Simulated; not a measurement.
Computed results, one entry a study.

```
! title: The perfect Nb wire along [100], 4 atoms a period
! method: DFT PBE, plane waves, PAW; relaxation of a wire's period; PAW set soft_1 (and 1 further level or step)
! program: unnamed code
! settings of one run: cutoff 420 eV, 1×1×25 k-mesh, Fermi-Dirac occupations, smearing width 0.05 eV, PAW set soft 1
! cost: 2 runs, 22 s in all on 4 threads of Arm Neoverse V1, shared host (the runs of this entry)
! notes: Values taken over the cell’s volume include its vacuum. No spin was allowed, though thin wires with open d shells can turn magnetic.
! cell length, PBE: 3.138 Å
! gap, PBE: 0.0333 eV
CELL_PARAMETERS angstrom
10.11000 0.00000 0.00000
0.00000 10.11000 0.00000
0.00000 0.00000 3.13832
ATOMIC_POSITIONS crystal
Nb 0.35205 0.50000 0.00000
Nb 0.64795 0.50000 0.00000
Nb 0.50000 0.35205 0.50000
Nb 0.50000 0.64795 0.50000
```

[Logs are printed without paths, hosts, clocks, repeated set-up lines and the standing remarks that a program may print on its own settings, such as how far it seeks lower states.]

[Hosts, paths, dates, database ids (printed as entryN), source tags and the programs' standing remarks are cut or masked in the printed files.]
